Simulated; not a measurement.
# Simulated STM of Pt(100)-(2x1) missing row

Wanted: filled- and empty-state images of Pt(100)-(2x1) missing row.

Method: plane-wave DFT, r2SCAN, built-in PAW, in the first sound run; inputs show where later runs differ.

Most raw output is cut from this account.

### Step 1. The starting structure

The cell holds 7 atoms: 7 Pt. Cell: a = 5.544 Å, b = 2.772 Å, c = 22.880 Å, α = 90.0°, β = 90.0°, γ = 90.0°. Vacuum lies along c.

### Step 2. Relaxation

The structure is relaxed first, because levels and dipoles at a surface follow the positions of the outer atoms.

Input file input.yaml:

```yaml
crystal:
  lattice:
    - [5.5437171645, 0.0, 0.0]
    - [0.0, 2.7718585823, 0.0]
    - [0.0, 0.0, 22.88]
  atoms:
    - { symbol: Pt, position: [0.25, 0.5, 0.3715034965] }
    - { symbol: Pt, position: [0.75, 0.5, 0.3715034965] }
    - { symbol: Pt, position: [0.0, 0.0, 0.4571678322] }
    - { symbol: Pt, position: [0.5, 0.0, 0.4571678322] }
    - { symbol: Pt, position: [0.25, 0.5, 0.5428321678] }
    - { symbol: Pt, position: [0.75, 0.5, 0.5428321678] }
    - { symbol: Pt, position: [0.0, 0.0, 0.6284965035] }
kpoints:
  mp_grid: { grid: [5, 10, 1] }
hamiltonian:
  xc: r2scan
scf:
  occupations: { method: fermi_dirac, width: 0.1 }
  convergence: { dr2_threshold: 1.0e-08 }
efield:
  axis: 3
  dipole_correction: true
  ramp_position: 0.97
  ramp_width: 0.06
relax:
  f_tol: 0.015
  max_steps: 90
  constraints: [{ sites: [0, 1, 2, 3] }]
output:
  write_potential: true
  write_density: true
  volumetric_format: npy
```

The run is started by

```bash
$ dft run input.yaml --threads 4 --pin off --max-ram 6144MiB --backend cpu --events-out ev --progress --plain --runs-dir out
```

It took 2.4 min on 4 threads of Arm Neoverse V2, shared host; peak memory 1.9 GiB.

Relaxation path:

```csv
step,energy less that of the first step (eV),largest force component (eV/Å)
1,0.0000,1.3574
2,-0.1818,0.3612
3,-0.1978,0.0685
4,-0.1992,0.0053
```

Forces are held to the 4 operations that the run works with; a distortion that breaks them can't arise in this run.

The atoms that moved most (Å):

```csv
atom,dx,dy,dz,length
Pt7,0.000,0.000,-0.226,0.226
Pt6,-0.072,0.000,0.003,0.072
Pt5,0.072,0.000,0.003,0.072
```

Numbers from this step:

```
energy at zero smearing        : -87753.4109 eV
work function, upper face      : 5.262 eV
work function, lower face      : 5.714 eV
dipole along the normal        : 0.03834 e·Å
step between the vacuum levels : -0.4515 eV
```

The relaxation took 4 steps and lowered the energy by 0.20 eV; the largest force on the free atoms ends at 0.0053 eV/Å.

The work function of the upper face is 5.26 eV.

### Step 3. Images and spectra

This step: plane-wave DFT, r2SCAN, built-in PAW; Tersoff-Hamann images.

In the Tersoff-Hamann model the current follows the density of the states between the Fermi level and the bias, at the tip's place. That density is a faint tail, so the mesh is dense, empty bands are added and converged tightly, and narrow windows give the spectrum.

Input file input.yaml:

```yaml
crystal:
  lattice:
    - [5.5437171645, 0.0, 0.0]
    - [0.0, 2.7718585823, 0.0]
    - [0.0, 0.0, 22.88]
  atoms:
    - { symbol: Pt, position: [0.25, 0.5, 0.3715034965] }
    - { symbol: Pt, position: [0.75, 0.5, 0.3715034965] }
    - { symbol: Pt, position: [0.0, 0.0, 0.4571678322] }
    - { symbol: Pt, position: [0.5, 0.0, 0.4571678322] }
    - { symbol: Pt, position: [0.2630075393, 0.5, 0.5429728048] }
    - { symbol: Pt, position: [0.7369924607, 0.5, 0.5429728048] }
    - { symbol: Pt, position: [0.0, 0.0, 0.618616313] }
kpoints:
  mp_grid: { grid: [12, 22, 1] }
hamiltonian:
  xc: r2scan
scf:
  occupations: { method: fermi_dirac, width: 0.05 }
  convergence: { dr2_threshold: 1.0e-09 }
  n_extra_bands: 17
efield:
  axis: 3
  dipole_correction: true
  ramp_position: 0.97
  ramp_width: 0.06
output:
  band_densities:
    - { e_range: [-0.1, 0] }
    - { e_range: [-0.5, 0] }
    - { e_range: [-1.0, 0] }
    - { e_range: [0, 0.1] }
    - { e_range: [0, 0.5] }
    - { e_range: [0, 1.0] }
    - { e_range: [-2.0, -1.8] }
    - { e_range: [-1.8, -1.6] }
    - { e_range: [-1.6, -1.4] }
    - { e_range: [-1.4, -1.2] }
    - { e_range: [-1.2, -1.0] }
    - { e_range: [-1.0, -0.8] }
    - { e_range: [-0.8, -0.6] }
    - { e_range: [-0.6, -0.4] }
    - { e_range: [-0.4, -0.2] }
    - { e_range: [-0.2, 0.0] }
    - { e_range: [0.0, 0.2] }
    - { e_range: [0.2, 0.4] }
    - { e_range: [0.4, 0.6] }
    - { e_range: [0.6, 0.8] }
    - { e_range: [0.8, 1.0] }
    - { e_range: [1.0, 1.2] }
    - { e_range: [1.2, 1.4] }
    - { e_range: [1.4, 1.6] }
    - { e_range: [1.6, 1.8] }
    - { e_range: [1.8, 2.0] }
  band_residual_tolerance: 0.0001
  dos: { projected: true, e_range: [-5, 4] }
  write_potential: true
  write_density: true
  volumetric_format: npy
```

Run time: 4.1 min. Hardware: 4 threads; peak memory 3.7 GiB.

This step gave:

| Quantity | Value |
| --- | --- |
| energy at zero smearing | -87753.4040 eV |
| work function, upper face | 5.242 eV |
| work function, lower face | 5.710 eV |
| dipole along the normal | 0.03971 e·Å |
| decay constant at -0.1 V | 1.315 Å⁻¹ |
| decay constant at -0.5 V | 1.322 Å⁻¹ |
| decay constant at -1 V | 1.348 Å⁻¹ |
| decay constant at +0.1 V | 1.264 Å⁻¹ |
| decay constant at +0.5 V | 1.236 Å⁻¹ |
| decay constant at +1 V | 1.222 Å⁻¹ |
| step between the vacuum levels | -0.4676 eV |

Tip height over the top atom over a1 and a2. Constant current at the density 2.589e-06 e/Å^3, sample bias +0.1 V.

Values in Å, 12 rows by 16 columns, each cell a mean:
```
4.20 4.18 4.13 4.07 3.97 3.86 3.75 3.65 3.63 3.71 3.82 3.94 4.04 4.11 4.17 4.19
4.19 4.18 4.13 4.06 3.97 3.85 3.74 3.64 3.63 3.70 3.81 3.93 4.03 4.11 4.16 4.19
4.19 4.17 4.12 4.06 3.96 3.85 3.73 3.64 3.62 3.70 3.80 3.92 4.03 4.10 4.16 4.18
4.18 4.16 4.11 4.05 3.95 3.84 3.73 3.63 3.62 3.69 3.80 3.92 4.02 4.09 4.15 4.17
4.17 4.15 4.11 4.04 3.95 3.83 3.72 3.63 3.61 3.69 3.79 3.91 4.01 4.09 4.14 4.17
4.17 4.15 4.11 4.04 3.94 3.83 3.72 3.62 3.61 3.68 3.79 3.91 4.01 4.08 4.14 4.16
4.17 4.15 4.11 4.04 3.94 3.83 3.72 3.63 3.61 3.68 3.79 3.91 4.01 4.08 4.14 4.17
4.17 4.16 4.11 4.04 3.95 3.83 3.72 3.63 3.62 3.69 3.79 3.91 4.01 4.09 4.15 4.17
4.18 4.17 4.12 4.05 3.96 3.84 3.73 3.64 3.62 3.69 3.80 3.92 4.02 4.10 4.15 4.18
4.19 4.17 4.13 4.06 3.97 3.85 3.74 3.64 3.63 3.70 3.81 3.93 4.03 4.11 4.16 4.19
4.20 4.18 4.13 4.07 3.97 3.86 3.74 3.65 3.63 3.71 3.81 3.93 4.04 4.11 4.17 4.19
4.20 4.18 4.14 4.07 3.97 3.86 3.75 3.65 3.63 3.71 3.82 3.94 4.04 4.11 4.17 4.19
```
Columns: a1 from 0 to 0.978; rows upwards: a2 from 0 to 0.958.

Tip height over the top atom over a1 and a2. Constant current at the density 9.729e-06 e/Å^3, sample bias +0.5 V.

Values in Å, 12 rows by 16 columns, each cell a mean:
```
4.20 4.18 4.14 4.07 3.97 3.84 3.72 3.62 3.60 3.68 3.80 3.93 4.03 4.11 4.17 4.20
4.20 4.18 4.13 4.06 3.96 3.84 3.72 3.61 3.60 3.68 3.79 3.92 4.03 4.11 4.17 4.20
4.20 4.18 4.13 4.06 3.96 3.83 3.71 3.61 3.59 3.67 3.79 3.92 4.03 4.11 4.17 4.19
4.19 4.17 4.13 4.05 3.95 3.83 3.71 3.60 3.59 3.67 3.78 3.91 4.02 4.10 4.16 4.19
4.19 4.17 4.12 4.05 3.95 3.82 3.70 3.60 3.58 3.66 3.78 3.91 4.02 4.10 4.16 4.18
4.19 4.17 4.12 4.05 3.95 3.82 3.70 3.60 3.58 3.66 3.78 3.91 4.02 4.10 4.16 4.18
4.19 4.17 4.12 4.05 3.95 3.82 3.70 3.60 3.58 3.66 3.78 3.91 4.02 4.10 4.16 4.18
4.19 4.17 4.12 4.05 3.95 3.83 3.71 3.60 3.58 3.66 3.78 3.91 4.02 4.10 4.16 4.19
4.19 4.18 4.13 4.06 3.96 3.83 3.71 3.60 3.59 3.67 3.79 3.92 4.02 4.10 4.16 4.19
4.20 4.18 4.13 4.06 3.96 3.84 3.72 3.61 3.59 3.68 3.79 3.92 4.03 4.11 4.17 4.19
4.20 4.18 4.14 4.06 3.97 3.84 3.72 3.61 3.60 3.68 3.80 3.93 4.03 4.11 4.17 4.20
4.20 4.18 4.14 4.07 3.97 3.84 3.72 3.62 3.60 3.68 3.80 3.93 4.03 4.11 4.17 4.20
```
Columns: a1 from 0 to 0.978; rows upwards: a2 from 0 to 0.958.

Tip height over the top atom over a1 and a2. Constant current at the density 1.660e-05 e/Å^3, sample bias +1 V.

Values in Å, 12 rows by 16 columns, each cell a mean:
```
4.21 4.19 4.14 4.07 3.96 3.83 3.70 3.58 3.56 3.65 3.78 3.92 4.03 4.12 4.18 4.21
4.21 4.19 4.14 4.07 3.96 3.82 3.69 3.57 3.56 3.65 3.78 3.92 4.03 4.12 4.18 4.21
4.21 4.19 4.14 4.06 3.96 3.82 3.69 3.57 3.55 3.64 3.77 3.91 4.03 4.11 4.18 4.20
4.20 4.19 4.13 4.06 3.95 3.81 3.68 3.56 3.54 3.64 3.77 3.91 4.02 4.11 4.17 4.20
4.20 4.18 4.13 4.05 3.95 3.81 3.68 3.56 3.54 3.63 3.76 3.90 4.02 4.11 4.17 4.20
4.20 4.18 4.13 4.05 3.94 3.81 3.68 3.56 3.54 3.63 3.76 3.90 4.02 4.10 4.17 4.19
4.20 4.18 4.13 4.05 3.95 3.81 3.68 3.56 3.54 3.63 3.76 3.90 4.02 4.10 4.17 4.20
4.20 4.18 4.13 4.06 3.95 3.81 3.68 3.56 3.54 3.63 3.76 3.90 4.02 4.11 4.17 4.20
4.20 4.19 4.14 4.06 3.95 3.82 3.68 3.57 3.55 3.64 3.77 3.91 4.03 4.11 4.17 4.20
4.21 4.19 4.14 4.06 3.96 3.82 3.69 3.57 3.55 3.64 3.77 3.91 4.03 4.12 4.18 4.20
4.21 4.19 4.14 4.07 3.96 3.83 3.69 3.58 3.56 3.65 3.78 3.92 4.03 4.12 4.18 4.21
4.21 4.20 4.14 4.07 3.96 3.83 3.70 3.58 3.56 3.65 3.78 3.92 4.04 4.12 4.18 4.21
```
Columns: a1 from 0 to 0.978; rows upwards: a2 from 0 to 0.958.

Tip height over the top atom over a1 and a2. Constant current at the density 4.682e-06 e/Å^3, sample bias -0.5 V.

Ten even steps from '0' (3.62 Å) to '9' (4.19 Å):
```
99998765321001345678999
99998765321001245678999
99998765321001245678999
99988764321001245678999
99988764320001245678999
99988764320001245678999
99988764310001245678999
99988754310001235678999
99987754310001235678899
99987654310001235678899
99987654310001235678899
99987654310001235678899
99987654310001235678899
99987654310001235678899
99987754310001235678899
99988754310001235678999
99988764310001245678999
99988764320001245678999
99988764320001245678999
99988764321001245678999
99998765321001245678999
99998765321001245678999
99998765321001345678999
99998765321001345678999
```
Columns: a1 from 0 to 0.978; rows upwards: a2 from 0 to 0.958.

Density over a1 and a2. Constant height 4 Å over the top atom, sample bias -0.5 V.

Values in units of 1e-6 e/Å³, 12 rows by 16 columns, each cell a mean:
```
7.8 7.5 6.7 5.7 4.5 3.4 2.7 2.2 2.1 2.5 3.1 4.1 5.3 6.3 7.3 7.7
7.7 7.4 6.6 5.6 4.4 3.4 2.7 2.2 2.1 2.5 3.1 4.1 5.2 6.2 7.2 7.6
7.5 7.2 6.5 5.5 4.4 3.3 2.6 2.1 2.1 2.4 3.0 4.0 5.1 6.1 7.0 7.5
7.4 7.1 6.3 5.3 4.3 3.3 2.6 2.1 2.0 2.4 3.0 3.9 5.0 6.0 6.9 7.3
7.2 6.9 6.2 5.2 4.2 3.2 2.5 2.1 2.0 2.3 2.9 3.8 4.9 5.9 6.7 7.2
7.2 6.9 6.1 5.2 4.1 3.2 2.5 2.1 2.0 2.3 2.9 3.8 4.8 5.8 6.7 7.1
7.2 6.9 6.2 5.2 4.2 3.2 2.5 2.1 2.0 2.3 2.9 3.8 4.8 5.8 6.7 7.1
7.3 7.0 6.2 5.3 4.2 3.2 2.5 2.1 2.0 2.4 2.9 3.9 4.9 5.9 6.8 7.2
7.5 7.2 6.4 5.4 4.3 3.3 2.6 2.1 2.1 2.4 3.0 3.9 5.0 6.0 7.0 7.4
7.6 7.3 6.5 5.5 4.4 3.4 2.6 2.2 2.1 2.4 3.1 4.0 5.1 6.2 7.1 7.6
7.8 7.5 6.6 5.6 4.5 3.4 2.7 2.2 2.1 2.5 3.1 4.1 5.2 6.3 7.2 7.7
7.8 7.5 6.7 5.7 4.5 3.4 2.7 2.2 2.1 2.5 3.1 4.1 5.3 6.4 7.3 7.8
```
Columns: a1 from 0 to 0.978; rows upwards: a2 from 0 to 0.958.

Table of local density of states 4 A over the top atom by energy, zero at the Fermi level; values in e/(Å³ eV):

```csv
energy (eV),mean over the cell,over Pt (atom 7)
-1.90,1.5e-6,2.8e-6
-1.70,1.6e-6,3.8e-6
-1.50,4.7e-6,9.2e-6
-1.30,3.7e-6,6.1e-6
-1.10,6.0e-6,1.1e-5
-0.90,1.1e-5,2.3e-5
-0.70,2.2e-5,4.6e-5
-0.50,7.8e-6,1.4e-5
-0.30,8.8e-6,1.4e-5
-0.10,1.2e-5,2.1e-5
-0.05,1.3e-5,2.1e-5
0.05,2.6e-5,4.4e-5
0.10,2.8e-5,4.6e-5
0.30,1.3e-5,2.3e-5
0.50,1.5e-5,2.6e-5
0.70,1.3e-5,2.3e-5
0.90,1.4e-5,2.6e-5
1.10,2.0e-5,3.1e-5
1.30,3.4e-5,5.4e-5
1.50,4.7e-5,7.7e-5
1.70,3.9e-5,7.0e-5
1.90,6.5e-5,1.0e-4
```

States from -1 to 0 eV. The planar mean of the window's density by height over the top atom:

```csv
height over the top atom (Å),planar mean of the window's density (e/Å³)
1.50,0.00909
1.75,0.00488
2.00,0.00257
2.25,0.00134
2.50,6.9e-4
2.75,3.6e-4
3.00,1.8e-4
3.25,9.4e-5
3.50,4.8e-5
3.75,2.4e-5
4.00,1.2e-5
4.25,6.3e-6
4.50,3.2e-6
4.75,1.6e-6
5.00,8.4e-7
5.25,4.3e-7
5.50,2.2e-7
5.75,1.1e-7
6.00,5.8e-8
6.25,3.0e-8
6.50,1.5e-8
6.75,8.0e-9
7.00,4.1e-9
```

Projected DOS per atom over height of the atomic layer and energy from the Fermi level. Layers: Pt2 Pt2 Pt2 Pt from below.

Values in states/eV, 22 rows by 4 columns, each cell a mean:
```
0.14 0.16 0.20 0.12
0.14 0.17 0.20 0.13
0.17 0.20 0.22 0.17
0.19 0.21 0.21 0.18
0.19 0.27 0.19 0.24
0.24 0.24 0.23 0.30
0.25 0.25 0.23 0.30
0.35 0.25 0.24 0.32
0.57 0.50 0.60 0.58
1.63 1.80 1.81 1.95
1.28 1.26 1.21 1.39
2.35 1.56 1.59 2.26
2.12 1.27 1.22 1.78
2.00 1.03 1.29 2.16
2.00 1.11 1.31 1.99
2.10 1.06 1.19 2.03
1.76 1.27 1.24 2.43
1.76 1.50 1.51 1.83
1.51 1.46 1.76 1.18
1.11 1.12 1.74 1.03
1.38 1.50 1.99 2.22
0.98 1.16 1.32 0.70
```
Columns: height of the atomic layer (Å) from 8.5 to 14.2 (not evenly spaced); rows upwards: energy from the Fermi level (eV) from -4.97 to 3.92.

Band density in the ca plane at fractional y = 0.500, with atoms of Pt within 0.2 Å of it.

Values in Å⁻³, 8 rows by 16 columns, each cell a mean:
```
0.000 0.000 0.000 0.000 0.003 0.014 0.002 0.000 0.002 0.010 0.003 0.002 0.001 0.000 0.000 0.000
0.000 0.000 0.000 0.001 0.012 0.046 0.014 0.000 0.010 0.049 0.013 0.001 0.001 0.000 0.000 0.000
0.000 0.000 0.000 0.001 0.010 0.039 0.011 0.000 0.016 0.045 0.008 0.000 0.000 0.000 0.000 0.000
0.000 0.000 0.000 0.000 0.002 0.006 0.002 0.001 0.002 0.007 0.002 0.000 0.000 0.000 0.000 0.000
0.000 0.000 0.000 0.000 0.003 0.013 0.003 0.001 0.005 0.016 0.003 0.000 0.000 0.000 0.000 0.000
0.000 0.000 0.000 0.001 0.012 0.046 0.015 0.000 0.017 0.056 0.011 0.001 0.000 0.000 0.000 0.000
0.000 0.000 0.000 0.000 0.009 0.039 0.010 0.000 0.006 0.035 0.010 0.002 0.001 0.000 0.000 0.000
0.000 0.000 0.000 0.000 0.002 0.006 0.001 0.000 0.001 0.004 0.001 0.002 0.001 0.000 0.000 0.000
```
Columns run along c (16.0 Å, from fractional 0.14 to 0.84 of the cell), rows up along a (5.5 Å). Atoms in or near the plane, at fractional coordinates: Pt at (0.37, 0.25), Pt at (0.37, 0.75), Pt at (0.54, 0.26), Pt at (0.54, 0.74).

Band density in the ca plane at fractional y = 0.500, with atoms of Pt within 0.2 Å of it.

Ten steps, logarithmic in the rise over the least value, from '0' (0.00 Å⁻³) to '9' (0.25 Å⁻³), each cell a mean:
```
00000000001233433212322234432233332100000000
00000000001346766521221367764223322100000000
00000000012367889730101589996322221100000000
00000000012468999841002689997322211000000000
00000000012468888631002699986321110000000000
00000000012356677521211478875310000000000000
00000000001234444212221245543210000000000000
00000000001233332112321122333210000000000000
00000000012345555311221367764210000000000000
00000000012467788621112589986311000000000000
00000000012468999741002699986321110000000000
00000000012468899840002589996322221000000000
00000000001357878631111478885223322100000000
00000000001235554312221246653223332100000000
00000000001123222112332123321233332100000000
```
Columns run along c (16.0 Å, from fractional 0.14 to 0.84 of the cell), rows up along a (5.5 Å). Atoms in or near the plane, at fractional coordinates: Pt at (0.37, 0.25), Pt at (0.37, 0.75), Pt at (0.54, 0.26), Pt at (0.54, 0.74).

Band density in the ca plane at fractional y = 0.500, with atoms of Pt within 0.2 Å of it.

Values in Å⁻³, 8 rows by 16 columns, each cell a mean:
```
0.00 0.00 0.00 0.00 0.05 0.11 0.03 0.01 0.02 0.12 0.02 0.03 0.02 0.00 0.00 0.00
0.00 0.00 0.00 0.01 0.18 0.52 0.23 0.00 0.15 0.45 0.11 0.01 0.01 0.00 0.00 0.00
0.00 0.00 0.00 0.01 0.14 0.39 0.17 0.01 0.11 0.44 0.14 0.01 0.00 0.00 0.00 0.00
0.00 0.00 0.00 0.00 0.03 0.05 0.02 0.01 0.02 0.08 0.03 0.00 0.00 0.00 0.00 0.00
0.00 0.00 0.00 0.01 0.05 0.11 0.04 0.01 0.04 0.17 0.05 0.00 0.00 0.00 0.00 0.00
0.00 0.00 0.00 0.01 0.18 0.52 0.23 0.00 0.16 0.49 0.16 0.01 0.00 0.00 0.00 0.00
0.00 0.00 0.00 0.01 0.14 0.39 0.16 0.01 0.10 0.37 0.07 0.02 0.01 0.00 0.00 0.00
0.00 0.00 0.00 0.00 0.03 0.05 0.01 0.02 0.01 0.06 0.02 0.03 0.02 0.00 0.00 0.00
```
Columns run along c (16.0 Å, from fractional 0.14 to 0.84 of the cell), rows up along a (5.5 Å). Atoms in or near the plane, at fractional coordinates: Pt at (0.37, 0.25), Pt at (0.37, 0.75), Pt at (0.54, 0.26), Pt at (0.54, 0.74).

By hand: a state at energy E under a flat barrier decays with κ = 0.512 √(barrier in eV) Å⁻¹. For the window at +0.1 V the mean barrier is 5.24 − (+0.05) = 5.19 eV, so κ = 1.17 Å⁻¹ for states at the zone centre; the fit gives 1.26 Å⁻¹. It is larger, as for states with momentum along the surface, which decay faster.

Over the biases and setpoints the corrugation runs from 0.52 to 0.77 Å.

### Step 4. A changed input

A run with a changed input: it repeats the earlier run that gave the images with kpoints.mp_grid.grid from [12, 22, 1] to [3, 6, 1]; its output block differs too.

input.yaml, the sections that differ from step 3:

```yaml
kpoints:
  mp_grid: { grid: [3, 6, 1] }
output:
  band_densities: [{ e_range: [-0.5, 0] }, { e_range: [0, 0.5] }]
  write_potential: true
  write_density: true
  volumetric_format: npy
# crystal, hamiltonian, scf, efield: as in step 3
```

Wall time 29 s (4 threads); peak memory 1.6 GiB; 1.8 min of CPU time.

```csv
quantity,this run,earlier run,difference
"work function, upper face (eV)",5.226,5.242,-0.016
"work function, lower face (eV)",5.646,5.710,-0.064
dipole along the normal (e·Å),0.03568,0.03971,-0.0040
decay constant at -0.5 V (Å⁻¹),1.334,1.322,0.012
decay constant at +0.5 V (Å⁻¹),1.229,1.236,-0.0071
```

What moves beyond 0.01 in its unit (for the dipole 0.5 % and 5e-5 e·Å): dipole along the normal (-0.00403 e·Å), work function, lower face (-0.0637 eV), work function, upper face (-0.0162 eV) and decay constant at -0.5 V (+0.012 Å⁻¹).

The change shows in the results, which are not taken further.

### Step 5. Varying the input

Another changed input: it repeats the earlier run that gave the images with kpoints.mp_grid.grid from [12, 22, 1] to [8, 15, 1]; its output block differs too.

input.yaml: that of step 4 with these lines changed.

```diff
@@ -14,3 +14,3 @@
 kpoints:
-  mp_grid: { grid: [3, 6, 1] }
+  mp_grid: { grid: [8, 15, 1] }
 hamiltonian:
```

Wall time 1.9 min (4 threads); peak memory 2.4 GiB.

```csv
quantity,this run,earlier run,difference
"work function, upper face (eV)",5.246,5.242,0.0039
"work function, lower face (eV)",5.714,5.710,0.0041
dipole along the normal (e·Å),0.03973,0.03971,1.5e-5
decay constant at -0.5 V (Å⁻¹),1.322,1.322,-4.8e-4
decay constant at +0.5 V (Å⁻¹),1.235,1.236,-7.3e-4
```

Nothing in the table moves by 0.01 in its unit (for the dipole 0.5 % and 5e-5 e·Å).

The change did no harm here.

### Step 6. What came out

```json
{
  "work function": "5.24 eV",
  "filled states, sample bias -0.1 V, setpoint the mean density at 4 Å": "corrugation 0.52 Å, highest over Pt",
  "filled states, sample bias -0.5 V, setpoint the mean density at 4 Å": "corrugation 0.57 Å, highest over Pt",
  "filled states, sample bias -1 V, setpoint the mean density at 4 Å": "corrugation 0.77 Å, highest over Pt",
  "empty states, sample bias +0.1 V, setpoint the mean density at 4 Å": "corrugation 0.60 Å, highest over Pt",
  "empty states, sample bias +0.5 V, setpoint the mean density at 4 Å": "corrugation 0.63 Å, highest over Pt",
  "empty states, sample bias +1 V, setpoint the mean density at 4 Å": "corrugation 0.69 Å, highest over Pt"
}
```

**Reading.** The bright spots lie over Pt in the filled states and over Pt in the empty states, with corrugations from 0.52 to 0.77 Å. Between 3 and 5 Å the density falls as exp(−2κz) with κ from 1.22 to 1.35 Å⁻¹, so the current drops by a factor of 12 to 15 per ångström. Windows of 0.1 eV or less hold few states of the mesh, so their images are sensitive to sampling. The Tersoff-Hamann model takes an s-wave tip and leaves out forces between tip and sample. Images nearer than 3 Å are at the edge of what it can describe. The in-plane cell was held at the value typed in, not relaxed. Spin-orbit coupling is left out, which matters for the bands of elements this heavy.

[Logs are printed without paths, hosts, clocks, repeated set-up lines and the standing remarks that a program may print on its own settings, such as how far it seeks lower states.]

[Hosts, paths, dates, database ids (printed as entryN), source tags and the programs' standing remarks are cut or masked in the printed files.]
